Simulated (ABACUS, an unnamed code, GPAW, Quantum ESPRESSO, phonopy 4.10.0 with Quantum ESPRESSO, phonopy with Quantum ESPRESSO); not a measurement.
**TaTl (Pm-3m): zone-centre modes from displaced atoms**

Is this structure of TaTl (Pm-3m) stable at the zone centre?

Method: DFT LDA, plane waves, GBRV ultrasoft pseudopotentials (first level), in Quantum ESPRESSO 7.5.

The structure was built from a prototype and need not be the compound's stable phase.

### 1. The starting structure

Symmetry: Pm-3m, No. 221, cubic system. Conventional cell: a = 3.548 Å, b = 3.548 Å, c = 3.548 Å, α = 90.00°, β = 90.00°, γ = 90.00°. Nearest to Ta lie 8 Tl at 3.07 Å. Nearest to Tl lie 8 Ta at 3.07 Å. Farther neighbours are not listed.

### 2. A first look

A cheap run with smearing and empty bands tells whether the crystal has a gap, which sets the smearing width and the k meshes later on.

This step: DFT LDA, scalar-relativistic, plane waves, PAW; PAW set soft_1 (unnamed code).

input.yaml reads:

```yaml
crystal:
  lattice:
    - [3.54764772, 0.0, 0.0]
    - [0.0, 3.54764772, 0.0]
    - [0.0, 0.0, 3.54764772]
  atoms:
    - { symbol: Ta, position: [0.0, 0.0, 0.0] }
    - { symbol: Tl, position: [0.5, 0.5, 0.5] }
kpoints:
  mp_grid: { grid: [6, 6, 6] }
hamiltonian:
  xc: lda
  pseudopotentials: { kind: paw, paw: { folder: soft_1 }, xc_functional: pbe }
scf:
  occupations: { method: gaussian, width: 0.1 }
output:
  forces: true
  stress: true
  eigenvalues: true
```

Run with:

```bash
> dft run input.yaml --threads 2 --pin off --max-ram 5120MiB --backend cpu --events-out ev --progress --plain --runs-dir out
```

Numbers of over 12 decimals in the logs are rounded to 6 here.

The program printed:

```text
Engine: dft, x86_64-unknown-linux-gnu
Pseudopotentials: kind: paw
Pseudopotential: Ta, paw, valence charge 13, recommended cutoff 420 eV (normal), soft_1/Ta.paw
Pseudopotential: Tl, paw, valence charge 13, recommended cutoff 420 eV (normal), soft_1/Tl.paw
Functional definition: SPW92
  exchange = slater_x
  correlation = pw_c
Crystal: 2 atoms, lattice volume = 44.650 Å³
Basis set: ecut = 420 eV, 895 PW (Γ)
Bands: 17, of which v1, the nominal top of the filled ones, is band 13 counted from 1 (12 counted from 0)
Symmetry: 48 space group operations
Space group: Pm-3m (ITA 221), of the structure as read, at distance tolerance 3.5e-5 Å
k-points: 20 of 216
Non-local potential: Ta, projectors of the file, l = 0: 3, l = 1: 2, l = 2: 2, l = 3: 1
Non-local potential: Tl, projectors of the file, l = 0: 2, l = 1: 2, l = 2: 2, l = 3: 1
[...]
E_ewald      = -2496.364121
  E_core_change = 0.117556  (= ΣΔE_core)
  E_smearing   = -0.016864  (= −TS)
  E_closure    = 0.000000  (closes the sum)
  Σ components = -20829.689338   (vs F -20829.689338, Δ=0.00e0)
--- Forces (eV/Å), atoms counted from 1 ---
  atom   1  Ta    -0.00000000    -0.00000000    -0.00000000
  atom   2  Tl     0.00000000    -0.00000000    -0.00000000
  max |Σ_I F_I| component: 1.68e-29 eV/Å
--- Stress (GPa, compression-positive) ---
      -16.547582       0.000000       0.000000
        0.000000     -16.547582      -0.000000
        0.000000       0.000000     -16.547582
  P = ⅓ Tr σ = -16.5476 GPa (-165.476 kbar)
--- Band table (eV; the first three rows and the last of 20) ---
  k-point 0: bands = [... 9 lower, 4.2073, 13.2168, 13.2168, 16.2525, 16.2525, 16.2525, 17.8514, 17.8514]
  k-point 1: bands = [... 9 lower, 4.6212, 12.8649, 13.1983, 15.2496, 15.2496, 16.0942, 16.2033, 19.3154]
  k-point 2: bands = [... 9 lower, 5.8353, 10.7401, 13.1596, 14.2703, 14.2703, 16.1054, 16.3426, 21.7132]
  k-point 19: bands = [... 9 lower, 10.8223, 11.1493, 11.1493, 11.1493, 17.3679, 17.3679, 18.5034, 18.5034]
[key lines of the parts left out:]
SCF converged after 7 iterations
Free energy (F): -20829.689338 eV
Fermi energy:    14.248830 eV
```

Wall time 9.1 s (2 threads of Intel Xeon Platinum 8488C (Sapphire Rapids), shared host); peak memory 0.38 GiB; 3.1 s of CPU time.

Worked out from the results:

```yaml
pressure: -16.55 GPa
volume_per_atom: 22.33 Å³
gap_on_the_k_mesh: 0 eV
```

No gap opens on this mesh, so smearing is kept; the start stands at -17 GPa.

### 3. Relaxing the cell, Quantum ESPRESSO LDA

A level has its own equilibrium cell, which is sought here; levels that aren't relaxed below take the first one's cell. Plane waves with GBRV ultrasoft potentials: the basis doesn't move with the atoms and converges with the cutoff.

This step: DFT LDA, plane waves, GBRV ultrasoft pseudopotentials (Quantum ESPRESSO 7.5).

relax.py reads:

```python
import os
import numpy as np
from ase.io import read, write
from ase.calculators.espresso import Espresso, EspressoProfile
from ase.constraints import FixSymmetry
from ase.optimize import BFGS
from ase.filters import FrechetCellFilter

def calculator(label):
    return Espresso(profile=EspressoProfile(command='mpirun -n 2 pw.x -nk 2', pseudo_dir=os.path.abspath('pseudo')), directory=label,
                    pseudopotentials={'Ta': 'Ta.upf', 'Tl': 'Tl.upf'}, kpts=(12, 12, 12),
                    input_data=dict(ecutwfc=54.0, ecutrho=324.0, occupations='smearing', smearing='fd', degauss=0.00735, conv_thr=1e-10,
                                    mixing_beta=0.7, electron_maxstep=200, tprnfor=True, tstress=True))

atoms = read('POSCAR')
atoms.set_constraint(FixSymmetry(atoms, symprec=1e-3))
atoms.calc = calculator('relax')
opt = BFGS(FrechetCellFilter(atoms), trajectory='relax.traj')
if not opt.run(fmax=0.002, steps=80):
    raise RuntimeError('relaxation not converged')
print('cell', atoms.cell.cellpar().round(4), 'volume per atom', round(atoms.get_volume() / len(atoms), 4))
```

POSCAR reads:

```
Ta Tl
 1.0000000000000000
     3.5476477200000001    0.0000000000000000    0.0000000000000000
     0.0000000000000000    3.5476477200000001    0.0000000000000000
     0.0000000000000000    0.0000000000000000    3.5476477200000001
 Ta  Tl 
   1   1
Direct
  0.0000000000000000  0.0000000000000000  0.0000000000000000
  0.5000000000000000  0.5000000000000000  0.5000000000000000
```

Run with:

```bash
> python relax.py
```

The program printed:

```text
[clock times left out]
Step          Energy          fmax
BFGS:    0    -3900.141498        2.341123
BFGS:    1    -3900.343343        1.739571
BFGS:    2    -3900.515413        0.642842
BFGS:    3    -3900.539283        0.099075
BFGS:    4    -3900.539448        0.003925
BFGS:    5    -3900.539398        0.000645
cell [ 3.3617  3.3617  3.3617 90.     90.     90.    ] volume per atom 18.9949
```

Step by step:

```
step  energy less that of the first step (eV)  volume (Å³)
   1                                   0.0000        44.65
   2                                  -0.2018        42.47
   3                                  -0.3739        36.73
   4                                  -0.3978        38.20
   5                                  -0.3980        38.00
   6                                  -0.3979        37.99
```

| conventional cell, symmetrised | before | after | change |
| --- | --- | --- | --- |
| a (Å) | 3.548 | 3.362 | -5.2 % |
| b (Å) | 3.548 | 3.362 | -5.2 % |
| c (Å) | 3.548 | 3.362 | -5.2 % |
| volume (Å³/atom) | 22.33 | 18.99 | -14.9 % |

Final coordinates:

```cif
data_structure
_symmetry_space_group_name_H-M 'P 1'
_symmetry_Int_Tables_number 1
_cell_length_a 3.3617
_cell_length_b 3.3617
_cell_length_c 3.3617
_cell_angle_alpha 90.000
_cell_angle_beta 90.000
_cell_angle_gamma 90.000
_cell_volume 37.99
loop_
_atom_site_label
_atom_site_type_symbol
_atom_site_fract_x
_atom_site_fract_y
_atom_site_fract_z
_atom_site_occupancy
Ta1 Ta 0.00000 0.00000 0.00000 1
Tl2 Tl 0.50000 0.50000 0.50000 1
```

Worked out from the results:

- volume per atom: 18.99 Å³

The cutoff is raised for this step, since the stress converges more slowly than the forces and a low one would shrink the cell.

### 4. Displaced cells, Quantum ESPRESSO LDA (own cell)

At the zone centre all cells move alike, so single atoms of the unit cell are moved, by 0.02 Å along the few directions that symmetry leaves unlike.

forces.py reads:

```python
import os
import numpy as np
from ase.io import read, write
from ase.calculators.espresso import Espresso, EspressoProfile
from glob import glob

def calculator(label):
    return Espresso(profile=EspressoProfile(command='mpirun -n 2 pw.x -nk 2', pseudo_dir=os.path.abspath('pseudo')), directory=label,
                    pseudopotentials={'Ta': 'Ta.upf', 'Tl': 'Tl.upf'}, kpts=(12, 12, 12),
                    input_data=dict(ecutwfc=40.0, ecutrho=240.0, occupations='smearing', smearing='fd', degauss=0.00735, conv_thr=1e-10,
                                    mixing_beta=0.7, electron_maxstep=200, tprnfor=True, tstress=False))

forces = []
for name in sorted(glob('POSCAR-*')):
    atoms = read(name, format='vasp')
    atoms.calc = calculator(name.replace('POSCAR', 'disp'))
    forces.append(atoms.get_forces())
    print(name, 'energy', round(atoms.get_potential_energy(), 6), 'eV  largest force', round(float(abs(forces[-1]).max()), 5), 'eV/A', flush=True)
np.save('forces.npy', np.array(forces))
```

POSCAR reads:

```
Ta Tl
 1.0000000000000000
     3.3616728999999999    0.0000000000000000    0.0000000000000000
     0.0000000000000000    3.3616728999999999    0.0000000000000000
     0.0000000000000000    0.0000000000000000    3.3616728999999999
 Ta  Tl 
   1   1
Direct
  0.0000000000000000  0.0000000000000000  0.0000000000000000
  0.5000000000000000  0.5000000000000000  0.5000000000000000
```

displace.py reads:

```python
import phonopy
from phonopy.interface.calculator import read_crystal_structure, write_supercells_with_displacements

cell, info = read_crystal_structure('POSCAR', interface_mode='vasp')
ph = phonopy.Phonopy(cell, supercell_matrix=[1, 1, 1], primitive_matrix='P')
ph.generate_displacements(distance=0.02)
write_supercells_with_displacements('vasp', ph.supercell, ph.supercells_with_displacements)
ph.save('phonopy_disp.yaml')
print(len(ph.supercells_with_displacements), 'displaced supercells of', len(ph.supercell), 'atoms')
```

Run with:

```bash
> python displace.py
> python forces.py
```

The program printed:

```text
POSCAR-001 energy -3900.459736 eV  largest force 0.16845 eV/A
POSCAR-002 energy -3900.459778 eV  largest force 0.16842 eV/A
```

The largest force component is 0.17 eV/Å. The forces are taken at 40 Ry, well under the cutoff of the relaxation, so they carry a larger basis error.

### 5. From forces to phonons, Quantum ESPRESSO LDA (own cell)

Forces over shifts give the constants, symmetry fills in the rest, and the drift of the forces is removed so that the acoustic modes vanish at Γ.

phonons.py reads:

```python
import numpy as np
import phonopy

ph = phonopy.load('phonopy_disp.yaml', produce_fc=False, is_nac=False)
f = np.load('forces.npy')
ph.forces = f - f.mean(axis=1, keepdims=True)
ph.produce_force_constants()
ph.symmetrize_force_constants()
ph.run_qpoints([[0, 0, 0]])
print('THz', np.round(ph.qpoints.frequencies[0], 3))
ph.set_irreps([0, 0, 0], degeneracy_tolerance=0.05)
ph.show_irreps()
```

Run with:

```bash
> python phonons.py
```

The program printed:

```text
THz [0.    0.    0.    4.631 4.631 4.631]

-------------------------------
  Irreducible representations
-------------------------------
q-point: [0. 0. 0.]
Point group: m-3m
Point group at q-point: m-3m

Original rotation matrices:

     1         2         3         4         5         6
 --------  --------  --------  --------  --------  --------
  1  0  0  -1  0  0   0 -1  0   0  1  0  -1  0  0   1  0  0
  0  1  0   0 -1  0   1  0  0  -1  0  0   0 -1  0   0  1  0
  0  0  1   0  0 -1   0  0  1   0  0 -1   0  0  1   0  0 -1

     7         8         9        10        11        12
 --------  --------  --------  --------  --------  --------
  0  1  0   0 -1  0   1  0  0  -1  0  0   0 -1  0   0  1  0
 -1  0  0   1  0  0   0 -1  0   0  1  0  -1  0  0   1  0  0
  0  0  1   0  0 -1   0  0 -1   0  0  1   0  0 -1   0  0  1

    13        14        15        16        17        18
 --------  --------  --------  --------  --------  --------
 -1  0  0   1  0  0   0  1  0   0 -1  0   0  0  1   0  0 -1
  0  1  0   0 -1  0   1  0  0  -1  0  0   1  0  0  -1  0  0
  0  0 -1   0  0  1   0  0 -1   0  0  1   0  1  0   0 -1  0

    19        20        21        22        23        24
 --------  --------  --------  --------  --------  --------
  0  0  1   0  0 -1   0  0  1   0  0 -1   0  0  1   0  0 -1
  0 -1  0   0  1  0  -1  0  0   1  0  0   0  1  0   0 -1  0
  1  0  0  -1  0  0   0 -1  0   0  1  0  -1  0  0   1  0  0

    25        26        27        28        29        30
 --------  --------  --------  --------  --------  --------
  0  0 -1   0  0  1   0  0 -1   0  0  1   0  0 -1   0  0  1
  1  0  0  -1  0  0   0 -1  0   0  1  0  -1  0  0   1  0  0
  0 -1  0   0  1  0  -1  0  0   1  0  0   0  1  0   0 -1  0

    31        32        33        34        35        36
 --------  --------  --------  --------  --------  --------
  0  0 -1   0  0  1   0  1  0   0 -1  0   1  0  0  -1  0  0
[...]
37        38        39        40        41        42
 --------  --------  --------  --------  --------  --------
[...]
43        44        45        46        47        48
 --------  --------  --------  --------  --------  --------
[...]
Transformation matrix:

 1.000  0.000  0.000
 0.000  1.000  0.000
 0.000  0.000  1.000

Rotation matrices after transformation matrix:

     E         i        C4        S4       C4^2       sgh
 --------  --------  --------  --------  --------  --------
[...]
C4        S4       C4^2       sgh       C2        sgd
 --------  --------  --------  --------  --------  --------
[...]
C4^2       sgh       C2        sgd       C3        S6
 --------  --------  --------  --------  --------  --------
[...]
C2        sgd       C3        S6        C4        S4
 --------  --------  --------  --------  --------  --------
[...]
C3        S6        C2        sgd       C3        S6
 --------  --------  --------  --------  --------  --------
[...]
C4        S4        C3        S6        C4        S4
 --------  --------  --------  --------  --------  --------
[...]
0  1  0   0 -1  0   0  0  1   0  0 -1   0  0  1   0  0 -1
  1  0  0  -1  0  0   1  0  0  -1  0  0   0 -1  0   0  1  0

    C3        S6        C2        sgd       C3        S6
 --------  --------  --------  --------  --------  --------
  0 -1  0   0  1  0  -1  0  0   1  0  0   0 -1  0   0  1  0
  0  0  1   0  0 -1   0  0  1   0  0 -1   0  0 -1   0  0  1
 -1  0  0   1  0  0   0  1  0   0 -1  0   1  0  0  -1  0  0

    C2        sgd       C3        S6        C4        S4
 --------  --------  --------  --------  --------  --------
 -1  0  0   1  0  0   0  1  0   0 -1  0   1  0  0  -1  0  0
  0  0 -1   0  0  1   0  0 -1   0  0  1   0  0 -1   0  0  1
  0 -1  0   0  1  0  -1  0  0   1  0  0   0  1  0   0 -1  0

Character table:

  1 (   0.000): T1u
    ( 3,   0.0) ( 3, 180.0) ( 1,   0.0) ( 1, 180.0) ( 1, 180.0) ( 1,   0.0)
    ( 1,   0.0) ( 1, 180.0) ( 1, 180.0) ( 1,   0.0) ( 1, 180.0) ( 1,   0.0)
    ( 1, 180.0) ( 1,   0.0) ( 1, 180.0) ( 1,   0.0) ( 0,   0.0) ( 0,   0.0)
    ( 1, 180.0) ( 1,   0.0) ( 0,   0.0) ( 0,   0.0) ( 1,   0.0) ( 1, 180.0)
    ( 0,   0.0) ( 0,   0.0) ( 1, 180.0) ( 1,   0.0) ( 0,   0.0) ( 0,   0.0)
    ( 1,   0.0) ( 1, 180.0) ( 0,   0.0) ( 0,   0.0) ( 1,   0.0) ( 1, 180.0)
    ( 0,   0.0) ( 0,   0.0) ( 1, 180.0) ( 1,   0.0) ( 0,   0.0) ( 0,   0.0)
    ( 1, 180.0) ( 1,   0.0) ( 0,   0.0) ( 0,   0.0) ( 1,   0.0) ( 1, 180.0)

  4 (   4.631): T1u
    ( 3,   0.0) ( 3, 180.0) ( 1,   0.0) ( 1, 180.0) ( 1, 180.0) ( 1,   0.0)
    ( 1,   0.0) ( 1, 180.0) ( 1, 180.0) ( 1,   0.0) ( 1, 180.0) ( 1,   0.0)
    ( 1, 180.0) ( 1,   0.0) ( 1, 180.0) ( 1,   0.0) ( 0,   0.0) ( 0,   0.0)
    ( 1, 180.0) ( 1,   0.0) ( 0,   0.0) ( 0,   0.0) ( 1,   0.0) ( 1, 180.0)
    ( 0,   0.0) ( 0,   0.0) ( 1, 180.0) ( 1,   0.0) ( 0,   0.0) ( 0,   0.0)
    ( 1,   0.0) ( 1, 180.0) ( 0,   0.0) ( 0,   0.0) ( 1,   0.0) ( 1, 180.0)
    ( 0,   0.0) ( 0,   0.0) ( 1, 180.0) ( 1,   0.0) ( 0,   0.0) ( 0,   0.0)
    ( 1, 180.0) ( 1,   0.0) ( 0,   0.0) ( 0,   0.0) ( 1,   0.0) ( 1, 180.0)
```

Numbers from this step:

```yaml
highest_optical_zone_centre_mode_no_lo_to_term: 154.5 cm⁻¹
lowest_optical_zone_centre_mode: 154.5 cm⁻¹
```

No LO-TO term; unit eigenvectors of the mass-weighted matrix. Modes at Γ, with each element's share of the kinetic energy:

| mode | frequency (cm⁻¹) | symmetry | Ta % | Tl % |
| --- | --- | --- | --- | --- |
| 1 | 0.0 | T1u | 47 | 53 |
| 2 | 0.0 | T1u | 47 | 53 |
| 3 | 0.0 | T1u | 47 | 53 |
| 4 | 154.5 | T1u | 53 | 47 |
| 5 | 154.5 | T1u | 53 | 47 |
| 6 | 154.5 | T1u | 53 | 47 |

Displacements in mode 4 (154.5 cm⁻¹), the largest set to 1:
```
Ta1  0.00  0.00  1.00
Tl2  0.00  0.00 -0.89
```

The lowest optical mode at Γ lies at 154 cm⁻¹.

(Continued in part 2 of 2.)

[Host names and launcher messages were left out of these logs when they were recorded.]

[Logs are printed without paths, hosts, clocks, repeated set-up lines and the standing remarks that a program may print on its own settings, such as how far it seeks lower states.]

[Hosts, paths, dates, database ids (printed as entryN), source tags and the programs' standing remarks are cut or masked in the printed files.]
